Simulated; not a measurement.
# Phonons of GaAgMo in the AlB2 type

Question: is the lattice of GaAgMo in the AlB2 type stable, and if so, what are its coupling constant and resistivity?

Program: an electronic-structure code. Level of theory: DFT PBE, scalar-relativistic, plane waves, PAW; PAW set soft_1. Results are calculated unless marked as measured.

The structure was built from a prototype and need not be the compound's stable phase.

### 1. The structure

Symmetry: P-6m2, No. 187, hexagonal system. Conventional cell: a = 3.861 Å, b = 3.861 Å, c = 4.054 Å, α = 90.00°, β = 90.00°, γ = 120.00°. Mo has 6 Ga at 3.01 Å and 6 Ag at 3.01 Å nearest. Ga has 3 Ag at 2.23 Å and 6 Mo at 3.01 Å nearest. Nearest to Ag lie 3 Ga at 2.23 Å and 6 Mo at 3.01 Å. Farther neighbours are not listed.

### 2. Rough relaxation

The start is far from rest, so a relaxation with loose thresholds does the first part.

Contents of input.yaml:

```yaml
crystal:
  lattice:
    - [3.86086, 0.0, 0.0]
    - [-1.93043, 3.3436, 0.0]
    - [0.0, 0.0, 4.0539]
  atoms:
    - { symbol: Mo, position: [0.0, 0.0, 0.0] }
    - { symbol: Ga, position: [0.33333333, 0.66666667, 0.5] }
    - { symbol: Ag, position: [0.66666667, 0.33333333, 0.5] }
kpoints:
  mp_grid: { grid: [6, 6, 6] }
hamiltonian:
  xc: pbe
  pseudopotentials: { kind: paw, paw: { folder: soft_1 } }
scf:
  occupations: { method: gaussian, width: 0.1 }
output:
  forces: true
  stress: true
  eigenvalues: true
relax:
  adjacent_minimum: "off"
  f_tol: 0.05
  max_steps: 80
  cell: { stress_tol: 0.5 }
```

The run is started by

```sh
> dft run input.yaml --threads 4 --pin off --max-ram 12288MiB --backend cpu --events-out ev --progress --plain --runs-dir out
```

Numbers of over 12 decimals in the logs are rounded to 6 here.

Output:

```text
The last accepted step is kept in <dir> (removed where the run ends without a failure and the disk answers)
Engine: dft, aarch64-unknown-linux-gnu
Pseudopotentials: kind: paw
Pseudopotential: Mo, paw, valence charge 14, recommended cutoff 420 eV (normal), soft_1/Mo.paw
Pseudopotential: Ga, paw, valence charge 13, recommended cutoff 420 eV (normal), soft_1/Ga.paw
Pseudopotential: Ag, paw, valence charge 19, recommended cutoff 420 eV (normal), soft_1/Ag.paw
Functional definition: PBE
  parameter kappa = 0.804
  parameter beta = 0.066725
  exchange = pbe_x(kappa = kappa, mu = beta*pi^2/3)
  correlation = pbe_c(beta = beta)
Crystal: 3 atoms, lattice volume = 52.332 Å³
Basis set: ecut = 420 eV, 1033 PW (Γ), exchange–correlation on 54×54×60 points (8 copies of the dense FFT grid, shifted against one another)
Bands: 28, of which v1, the nominal top of the filled ones, is band 23 counted from 1 (22 counted from 0)
Symmetry: 12 space group operations
Space group: P-6m2 (ITA 187), of the structure as read, at distance tolerance 3.7e-5 Å
k-points: 28 of 216 (time reversal used)
Non-local potential: Mo, projectors of the file, l = 0: 3, l = 1: 2, l = 2: 2, l = 3: 1
Non-local potential: Ga, projectors of the file, l = 0: 2, l = 1: 2, l = 2: 3, l = 3: 1
Non-local potential: Ag, projectors of the file, l = 0: 3, l = 1: 2, l = 2: 2, l = 3: 1
PAW form: soft (Blöchl's): semilocal exchange-correlation on the pseudo side does not see the compensation charge
PAW one-centre angular grid: Mo, 590 points (default); XC on 64 Gauss nodes
PAW one-centre angular grid: Ga, 590 points (default); XC on 64 Gauss nodes
PAW one-centre angular grid: Ag, 590 points (default); XC on 64 Gauss nodes
Initial density: superposition of atomic densities (chi_scale 0.1, normalization cell, long waves kept (reshape's long-wave potential 0.00 eV rms))
Initial wavefunctions: pseudopotential atomic-orbital guess
Functional: x = pbe(κ = 0.804, μ = 0.219515), c = pbe(β = 0.066725)
SCF iter   1: F=—  HF=-16329.130979 eV  |F-HF|=—  |Δ(HF+E_count)|=         —  Δρ=1.17e-1  dr2=1.20e1  ethr=3.10e-3  ⟨swp⟩=5.1  Hψ=2808  notcnv=0
preconditioner: auto → Kerker (q_TF=auto, 2.670 Å⁻¹)  [metal: Δε(μ)=0.043 eV  Ē_g=11.528 eV  σ=0.100 eV  W_gap=0.23  n_scr=20 (ndim 8)  ℏωp=28.1 eV  f_vac=0.000  D(μ)=0.53/eV (n_scr^D=0)]
SCF iter   2: F=—  HF=-16326.688452 eV  |F-HF|=—  |Δ(HF+E_count)|=    2.44e0  Δρ=3.75e-2  dr2=9.51e-1  ethr=3.10e-3  ⟨swp⟩=2.8  Hψ=1680  notcnv=0  defer=15
SCF iter   3: F=—  HF=-16326.499954 eV  |F-HF|=—  |Δ(HF+E_count)|=   1.88e-1  Δρ=1.55e-2  dr2=8.36e-2  ethr=2.07e-3  ⟨swp⟩=2.8  Hψ=1325  notcnv=0  defer=14
SCF iter   4: F=—  HF=-16326.504237 eV  |F-HF|=—  |Δ(HF+E_count)|=   4.28e-3  Δρ=5.71e-3  dr2=1.16e-2  ethr=1.82e-4  ⟨swp⟩=2.2  Hψ=1479  notcnv=0  defer=7
SCF iter   5: F=—  HF=-16326.494231 eV  |F-HF|=—  |Δ(HF+E_count)|=   1.00e-2  Δρ=2.13e-3  dr2=2.99e-3  ethr=2.53e-5  ⟨swp⟩=2.1  Hψ=1097  notcnv=0  defer=7
SCF iter   6: F=—  HF=-16326.494528 eV  |F-HF|=—  |Δ(HF+E_count)|=   2.97e-4  Δρ=1.45e-3  dr2=1.98e-3  ethr=6.49e-6  ⟨swp⟩=2.0  Hψ=1287  notcnv=0  defer=7
SCF iter   7: F=—  HF=-16326.494277 eV  |F-HF|=—  |Δ(HF+E_count)|=   2.51e-4  Δρ=6.23e-4  dr2=3.80e-4  ethr=4.31e-6  ⟨swp⟩=1.5  Hψ=794  notcnv=0  defer=7
SCF iter   8: F=—  HF=-16326.494222 eV  |F-HF|=—  |Δ(HF+E_count)|=   5.48e-5  Δρ=8.15e-5  dr2=5.95e-6  ethr=8.25e-7  ⟨swp⟩=2.0  Hψ=855  notcnv=0  defer=7
SCF iter   9: F=—  HF=-16326.494213 eV  |F-HF|=—  |Δ(HF+E_count)|=   9.61e-6  Δρ=2.72e-5  dr2=5.97e-7  ethr=1.29e-8  ⟨swp⟩=2.7  Hψ=1186  notcnv=0  defer=7
SCF iter  10: F=-16326.494212 eV  HF=-16326.494212 eV  |F-HF|=6.30e-9  |Δ(HF+E_count)|=   8.05e-8  Δρ=5.93e-6  dr2=1.85e-8  ethr=2.17e-10  ⟨swp⟩=5.8  Hψ=2975  notcnv=0
SCF 1 converged in 10 iterations: F = -16326.494212 eV  dr2 = 1.85e-8
  greatest PAW one-centre occupation: 1.002 electrons in one spin orbital (limit 2), on the Ag atom at site 2 (counted from 0), in its partial waves of l = 0
relax step   1: F+E_penalty+E_count = -16326.49421243 eV  Δ(F+E_penalty+E_count) = +0.000e0 eV  max|allowed force component| = 1.542e-16 eV/Å  Δτ_max = 0.0000 Å  P = +8.248 GPa  Ω = 52.332 Å³  (10 SCF iters, dr2 threshold 1.00e-7 eV, accepted)
Crystal: 3 atoms, lattice volume = 52.775 Å³
Basis set: ecut = 420 eV, 1057 PW (Γ), exchange–correlation on 54×54×60 points (8 copies of the dense FFT grid, shifted against one another)
Initial density: handed on by an earlier stage of this run
Initial wavefunctions: those handed on with the density
iter 1 solved again at ethr=2.03e-5 eV; its pass at ethr=3.10e-3 eV (dr2=9.34e-3 eV) is discarded
SCF iter   1: F=—  HF=-16327.117344 eV  |F-HF|=—  |Δ(HF+E_count)|=         —  Δρ=4.41e-3  dr2=9.53e-3  ethr=2.03e-5  ⟨swp⟩=2.0  Hψ=4783  notcnv=0
preconditioner: auto → Kerker (q_TF=auto, 2.667 Å⁻¹)  [metal: Δε(μ)=0.061 eV  Ē_g=10.455 eV  σ=0.100 eV  W_gap=0.33  n_scr=20 (ndim 8)  ℏωp=28.0 eV  f_vac=0.000  D(μ)=2.33/eV (n_scr^D=20)]
SCF iter   2: F=—  HF=-16327.116509 eV  |F-HF|=—  |Δ(HF+E_count)|=   8.35e-4  Δρ=2.77e-3  dr2=3.97e-3  ethr=2.03e-5  ⟨swp⟩=1.8  Hψ=1076  notcnv=0
SCF iter   3: F=—  HF=-16327.116258 eV  |F-HF|=—  |Δ(HF+E_count)|=   2.51e-4  Δρ=1.02e-3  dr2=6.12e-4  ethr=8.62e-6  ⟨swp⟩=2.1  Hψ=1119  notcnv=0
SCF iter   4: F=—  HF=-16327.115940 eV  |F-HF|=—  |Δ(HF+E_count)|=   3.18e-4  Δρ=3.02e-4  dr2=5.06e-5  ethr=1.33e-6  ⟨swp⟩=2.1  Hψ=1174  notcnv=0
SCF iter   5: F=—  HF=-16327.115915 eV  |F-HF|=—  |Δ(HF+E_count)|=   2.46e-5  Δρ=1.10e-4  dr2=8.43e-6  ethr=1.10e-7  ⟨swp⟩=2.0  Hψ=1222  notcnv=0
SCF iter   6: F=—  HF=-16327.115914 eV  |F-HF|=—  |Δ(HF+E_count)|=   1.36e-6  Δρ=3.60e-5  dr2=9.10e-7  ethr=1.83e-8  ⟨swp⟩=2.0  Hψ=1246  notcnv=0
SCF iter   7: F=-16327.115914 eV  HF=-16327.115914 eV  |F-HF|=3.00e-8  |Δ(HF+E_count)|=   1.92e-7  Δρ=9.48e-6  dr2=6.64e-8  ethr=6.52e-10  ⟨swp⟩=7.1  Hψ=3885  notcnv=0
SCF 2 converged in 7 iterations: F = -16327.115914 eV  dr2 = 6.64e-8
relax step   2: F+E_penalty+E_count = -16327.11591364 eV  Δ(F+E_penalty+E_count) = -6.217e-1 eV  max|allowed force component| = 1.419e-16 eV/Å  Δτ_max = 0.0000 Å  P = +2.341 GPa  Ω = 52.775 Å³  energy of the carried Pulay correction = -4.567e-4 eV  (7 SCF iters, dr2 threshold 3.00e-7 eV, accepted)
Crystal: 3 atoms, lattice volume = 51.854 Å³
Basis set: ecut = 420 eV, 997 PW (Γ), exchange–correlation on 54×54×60 points (8 copies of the dense FFT grid, shifted against one another)
iter 1 solved again at ethr=2.13e-5 eV; its pass at ethr=3.10e-3 eV (dr2=9.78e-3 eV) is discarded
[...]
[... from here on, the SCF cycles and remarks between the steps are left out ...]
relax step   4: F+E_penalty+E_count = -16327.84190632 eV  Δ(F+E_penalty+E_count) = -3.238e-1 eV  max|allowed force component| = 1.573e-16 eV/Å  Δτ_max = 0.0000 Å  P = +0.923 GPa  Ω = 50.815 Å³  energy of the carried Pulay correction = +5.190e-5 eV  (7 SCF iters, dr2 threshold 3.00e-7 eV, accepted)
relax step   5: F+E_penalty+E_count = -16328.11857792 eV  Δ(F+E_penalty+E_count) = -2.767e-1 eV  max|allowed force component| = 2.344e-16 eV/Å  Δτ_max = 0.0000 Å  P = +1.438 GPa  Ω = 49.691 Å³  energy of the carried Pulay correction = +3.952e-4 eV  (7 SCF iters, dr2 threshold 3.00e-7 eV, accepted)
relax step   6: F+E_penalty+E_count = -16328.44971664 eV  Δ(F+E_penalty+E_count) = -3.311e-1 eV  max|allowed force component| = 1.141e-16 eV/Å  Δτ_max = 0.0000 Å  P = +1.620 GPa  Ω = 48.635 Å³  energy of the carried Pulay correction = +7.137e-4 eV  (8 SCF iters, dr2 threshold 3.00e-7 eV, accepted)
relax step   7: F+E_penalty+E_count = -16328.67251481 eV  Δ(F+E_penalty+E_count) = -2.228e-1 eV  max|allowed force component| = 3.701e-17 eV/Å  Δτ_max = 0.0000 Å  P = +3.931 GPa  Ω = 47.320 Å³  energy of the carried Pulay correction = +1.184e-3 eV  (6 SCF iters, dr2 threshold 3.00e-7 eV, accepted)
relax step   8: F+E_penalty+E_count = -16328.70100679 eV  Δ(F+E_penalty+E_count) = -2.849e-2 eV  max|allowed force component| = 4.318e-17 eV/Å  Δτ_max = 0.0000 Å  P = -2.005 GPa  Ω = 48.884 Å³  energy of the carried Pulay correction = +2.328e-4 eV  (6 SCF iters, dr2 threshold 3.00e-7 eV, accepted)
relax step   9: F+E_penalty+E_count = -16328.71091404 eV  Δ(F+E_penalty+E_count) = -9.907e-3 eV  max|allowed force component| = 1.511e-16 eV/Å  Δτ_max = 0.0000 Å  P = -0.030 GPa  Ω = 48.310 Å³  energy of the carried Pulay correction = +5.696e-4 eV  (6 SCF iters, dr2 threshold 3.00e-7 eV, accepted)
relax step  10: F+E_penalty+E_count = -16328.72677234 eV  Δ(F+E_penalty+E_count) = -1.586e-2 eV  max|allowed force component| = 1.634e-16 eV/Å  Δτ_max = 0.0000 Å  P = +0.603 GPa  Ω = 48.310 Å³  stress off target by 8.35e-1 GPa  SCF on the basis re-selected at this cell (its energy is not comparable with the rows above)  (6 SCF iters)
relax step  11: F+E_penalty+E_count = -16328.72729729 eV  Δ(F+E_penalty+E_count) = -5.250e-4 eV  max|allowed force component| = 6.168e-18 eV/Å  Δτ_max = 0.0000 Å  P = +0.050 GPa  Ω = 48.486 Å³  energy of the carried Pulay correction = -8.009e-5 eV  (6 SCF iters, dr2 threshold 3.00e-7 eV, accepted)
iter 1 solved again at ethr=7.82e-9 eV; its pass at ethr=3.10e-3 eV (dr2=3.60e-6 eV) is discarded
SCF iter   1: F=—  HF=-16328.727370 eV  |F-HF|=—  |Δ(HF+E_count)|=         —  Δρ=8.11e-6  dr2=7.03e-9  ethr=7.82e-9  ⟨swp⟩=3.4  Hψ=5151  notcnv=0
preconditioner: auto → none  [metal: Δε(μ)=0.011 eV  Ē_g=10.700 eV  σ=0.100 eV  W_gap=0.06  n_scr=8 (ndim 8)  ℏωp=29.2 eV  f_vac=0.000  D(μ)=3.69/eV (n_scr^D=44)]
SCF iter   2: F=—  HF=-16328.727374 eV  |F-HF|=—  |Δ(HF+E_count)|=   3.85e-6  Δρ=4.84e-6  dr2=3.64e-9  ethr=1.53e-11  ⟨swp⟩=2.0  Hψ=1430  notcnv=0
iter 3 did not close the SCF: its close was put off for the readings that it lacked (scf_convergence_deferred on its scf_iter line)
SCF iter   3: F=-16328.727374 eV  HF=-16328.727374 eV  |F-HF|=1.19e-9  |Δ(HF+E_count)|=   2.07e-9  Δρ=1.07e-6  dr2=3.87e-10  ethr=7.91e-12  ⟨swp⟩=2.0  Hψ=1177  notcnv=0
iter 4 did not close the SCF: its close was put off for the readings that it lacked (scf_convergence_deferred on its scf_iter line)
SCF iter   4: F=-16328.727374 eV  HF=-16328.727374 eV  |F-HF|=3.64e-12  |Δ(HF+E_count)|=  3.09e-10  Δρ=2.38e-7  dr2=1.49e-11  ethr=1.00e-12  ⟨swp⟩=2.0  Hψ=1198  notcnv=0
iter 5 did not close the SCF: its close was put off for the readings that it lacked (scf_convergence_deferred on its scf_iter line)
SCF iter   5: F=-16328.727374 eV  HF=-16328.727374 eV  |F-HF|=5.46e-12  |Δ(HF+E_count)|=  1.82e-12  Δρ=7.76e-8  dr2=1.28e-12  ethr=1.00e-12  ⟨swp⟩=1.0  Hψ=784  notcnv=0
iter 6 did not close the SCF: its close was put off for the readings that it lacked (scf_convergence_deferred on its scf_iter line)
SCF iter   6: F=-16328.727374 eV  HF=-16328.727374 eV  |F-HF|=1.82e-12  |Δ(HF+E_count)|=  3.64e-12  Δρ=1.09e-8  dr2=4.68e-14  ethr=1.00e-12  ⟨swp⟩=1.0  Hψ=784  notcnv=0
SCF iter   7: F=-16328.727374 eV  HF=-16328.727374 eV  |F-HF|=3.64e-12  |Δ(HF+E_count)|=  5.46e-12  Δρ=2.73e-9  dr2=2.55e-15  ethr=1.00e-12  ⟨swp⟩=1.0  Hψ=1680  notcnv=0
SCF 12 converged in 7 iterations: F = -16328.727374 eV  dr2 = 2.55e-15
relax step  12: F+E_penalty+E_count = -16328.72737413 eV  Δ(F+E_penalty+E_count) = -7.684e-5 eV  max|allowed force component| = 0.000e0 eV/Å  Δτ_max = 0.0000 Å  P = +0.049 GPa  Ω = 48.486 Å³  stress off target by 8.38e-2 GPa  SCF on the basis re-selected at this cell (its energy is not comparable with the rows above)  (7 SCF iters)
basis re-selected at this cell: Δ(F+E_penalty+E_count) = -7.684e-5 eV, ΔP = -0.001 GPa vs the last step (what re-selecting the basis moved, of the pressure what is left beyond the Pulay correction that the steps carried, after the strain that the cell walked since its last selection, with what the two solves' SCF thresholds leave and, on support functions, any second-order correction that the steps lacked; it is no measure of the basis error at this ecutwfc). This SCF's stress stands 8.38e-2 GPa from its target on what of the cell is left free (relax.cell.stress_tol is 5.00e-1 GPa) and its largest allowed force component is 0.00e0 eV/Å (relax.f_tol is 5.00e-2 eV/Å): [rest of the remark cut]
SCF converged after 7 iterations
Free energy (F): -16328.727374 eV
Harris-Foulkes:  -16328.727374 eV  (|F-HF|=3.64e-12)
Internal energy: -16328.708936 eV  (E = F + TS)
E sigma→0 (E₀):  -16328.718155 eV
Entropy (-TS):   -0.018439 eV (-6.146 meV/atom)
Fermi energy:    16.787619 eV
--- Per-component energies (eV) ---
  E_band       = -309.236968
  E_kinetic    = 998.494168
  E_local      = -4129.635862  (includes V_loc(G=0)·N_el)
  E_nonlocal   = 87.306689
  E_hartree    = 2137.214757
  E_xc         = -398.350408
  E_vxc        = -476.805414  (∫ρ·V_xc dr)
  E_paw        = -9156.646391  (= ΣΔE_a)
  E_vpaw       = -1063.026306  (= ΣTr[D̂ρ^β])
  E_aug_tail   = 0.000245  (compensation charges beyond the density's cutoff)
  E_ewald      = -5867.092134
  E_smearing   = -0.018439  (= −TS)
  E_closure    = -0.000000  (closes the sum)
  Σ components = -16328.727374   (vs F -16328.727374, Δ=0.00e0)
--- Forces (eV/Å), atoms counted from 1 ---
  atom   1  Mo     0.00000000     0.00000000     0.00000000
  atom   2  Ga     0.00000000     0.00000000     0.00000000
  atom   3  Ag     0.00000000     0.00000000     0.00000000
  max |Σ_I F_I| component: 0.00e0 eV/Å
--- Stress (GPa, compression-positive) ---
        0.083838       0.000000       0.000000
        0.000000       0.083838       0.000000
        0.000000       0.000000      -0.021027
  P = ⅓ Tr σ = 0.0489 GPa (0.489 kbar)
--- Band table (eV; the first three rows and the last of 28) ---
  k-point 0: bands = [... 19 lower, 14.2441, 14.2737, 14.2737, 18.3599, 18.3599, 18.4459, 20.6938, 20.6938, ... 1 higher]
  k-point 1: bands = [... 19 lower, 14.9436, 14.9436, 15.1257, 17.2207, 17.2207, 18.7555, 21.9466, 21.9587, ... 1 higher]
  k-point 2: bands = [... 19 lower, 15.9201, 15.9486, 15.9486, 16.3353, 16.3353, 19.6831, 19.8210, 21.5299, ... 1 higher]
  k-point 27: bands = [... 19 lower, 14.4802, 14.6534, 15.7901, 16.6608, 18.2130, 18.7531, 18.9681, 18.9814, ... 1 higher]
--- Relaxed structure (10 steps of the walk, 10 accepted, 2 SCFs on fresh bases) ---
  F+E_penalty+E_count = -16328.72737413 eV   max|allowed force component| = 0.000e0 eV/Å   (the final SCF, on the basis selected at the relaxed cell)
  cell:  # Å, volume = 48.4856 Å³
    - [4.456290, 0, 0.0]
    - [-2.228145, 3.859261, 0.0]
    - [0.0, 0.0, 2.819258]
  atoms:
    - { symbol: Mo, position: [0, 0, 0.0] }
    - { symbol: Ga, position: [0.333333, 0.666667, 0.500000] }
    - { symbol: Ag, position: [0.666667, 0.333333, 0.500000] }
```

Elapsed: 16 s, on 4 threads of Arm Neoverse V2, shared host; peak memory 0.41 GiB; 59 s of CPU time.

Step by step:

```
step  energy less that of the first step (eV)  largest force component (eV/Å)  pressure (GPa)  volume (Å³)
   1                                   0.0000                          0.0000            8.25        52.33
   2                                  -0.6217                          0.0000            2.34        52.77
   3                                  -1.0239                          0.0000            1.22        51.85
   4                                  -1.3477                          0.0000            0.92        50.81
   5                                  -1.6244                          0.0000            1.44        49.69
   6                                  -1.9555                          0.0000            1.62        48.64
   7                                  -2.1783                          0.0000            3.93        47.32
   8                                  -2.2068                          0.0000           -2.01        48.88
   9                                  -2.2167                          0.0000           -0.03        48.31
 10*                                  -2.2326                          0.0000            0.60        48.31
  11                                  -2.2331                          0.0000            0.05        48.49
 12*                                  -2.2332                          0.0000            0.05        48.49
```

Relaxation steps marked * repeat the geometry before them on a plane-wave basis chosen anew for their cell, so energy and pressure can jump there.

Forces are held to the 12 operations that the run works with; a distortion that breaks them can't arise in this run.

```
     cell as run  before  after   change
           a (Å)   3.861  4.456  +15.4 %
           b (Å)   3.861  4.456  +15.4 %
           c (Å)   4.054  2.819  -30.5 %
volume (Å³/atom)   17.44  16.16   -7.4 %
```

Final coordinates:

```cif
data_structure
_symmetry_space_group_name_H-M 'P 1'
_symmetry_Int_Tables_number 1
_cell_length_a 4.4563
_cell_length_b 4.4563
_cell_length_c 2.8193
_cell_angle_alpha 90.000
_cell_angle_beta 90.000
_cell_angle_gamma 120.000
_cell_volume 48.49
loop_
_atom_site_label
_atom_site_type_symbol
_atom_site_fract_x
_atom_site_fract_y
_atom_site_fract_z
_atom_site_occupancy
Mo1 Mo 0.00000 0.00000 0.00000 1
Ga2 Ga 0.33333 0.66667 0.50000 1
Ag3 Ag 0.66667 0.33333 0.50000 1
```

This step gave:

* pressure: 0.04888 GPa
* volume per atom: 16.16 Å³/atom
* metallic on mesh: yes
* gap on the k-mesh: 0 eV

The largest force is now zero by symmetry and the largest stress component 0.084 GPa.

### 3. Relaxing cell and atoms

The structure is brought to rest under this functional.

input.yaml, the sections that differ from step 2:

```yaml
crystal:
  lattice:
    - [4.4562901976, 0.0, 0.0]
    - [-2.2281450988, 3.8592605177, 0.0]
    - [0.0, 0.0, 2.8192578191]
  atoms:
    - { symbol: Mo, position: [0.0, 0.0, 0.0] }
    - { symbol: Ga, position: [0.3333333333, 0.6666666667, 0.5] }
    - { symbol: Ag, position: [0.6666666667, 0.3333333333, 0.5] }
kpoints:
  mp_grid: { grid: [9, 9, 10] }
relax:
  adjacent_minimum: "off"
  f_tol: 0.005
  max_steps: 80
  cell: { stress_tol: 0.05 }
# hamiltonian, scf, output: as in step 2
```

Output:

```text
[the first part of the log is left out]
  E_vxc        = -476.818121  (∫ρ·V_xc dr)
  E_paw        = -9156.563213  (= ΣΔE_a)
  E_vpaw       = -1062.879486  (= ΣTr[D̂ρ^β])
  E_aug_tail   = 0.000245  (compensation charges beyond the density's cutoff)
  E_ewald      = -5866.437046
  E_smearing   = -0.013843  (= −TS)
  E_closure    = 0.000000  (closes the sum)
  Σ components = -16328.741777   (vs F -16328.741777, Δ=0.00e0)
[...]
--- Stress (GPa, compression-positive) ---
       -0.020735       0.000000       0.000000
        0.000000      -0.020735       0.000000
        0.000000       0.000000      -0.022119
  P = ⅓ Tr σ = -0.0212 GPa (-0.212 kbar)
--- Band table (eV; the first three rows and the last of 72) ---
[...]
--- Relaxed structure (3 steps of the walk, 3 accepted, 1 SCFs on fresh bases) ---
[...]
cell:  # Å, volume = 48.5045 Å³
    - [4.458798, 0.0, 0.0]
    - [-2.229399, 3.861432, 0.0]
    - [0.0, 0.0, 2.817190]
  atoms:
    - { symbol: Mo, position: [0, 0, 0.0] }
    - { symbol: Ga, position: [0.333333, 0.666667, 0.500000] }
    - { symbol: Ag, position: [0.666667, 0.333333, 0.500000] }
```

The job ended after 10 s (4 threads; peak memory 0.47 GiB; 39 s of CPU time).

Little changed from the start: no atom moved by 0.005 Å and no cell edge by 0.1 %.

This step gave:

* pressure: -0.02120 GPa
* volume per atom: 16.17 Å³/atom

The largest force is now zero by symmetry and the largest stress component 0.022 GPa.

(Continued in part 2 of 3.)

[Logs are printed without paths, hosts, clocks, repeated set-up lines and the standing remarks that a program may print on its own settings, such as how far it seeks lower states.]

[Hosts, paths, dates, database ids (printed as entryN), source tags and the programs' standing remarks are cut or masked in the printed files.]
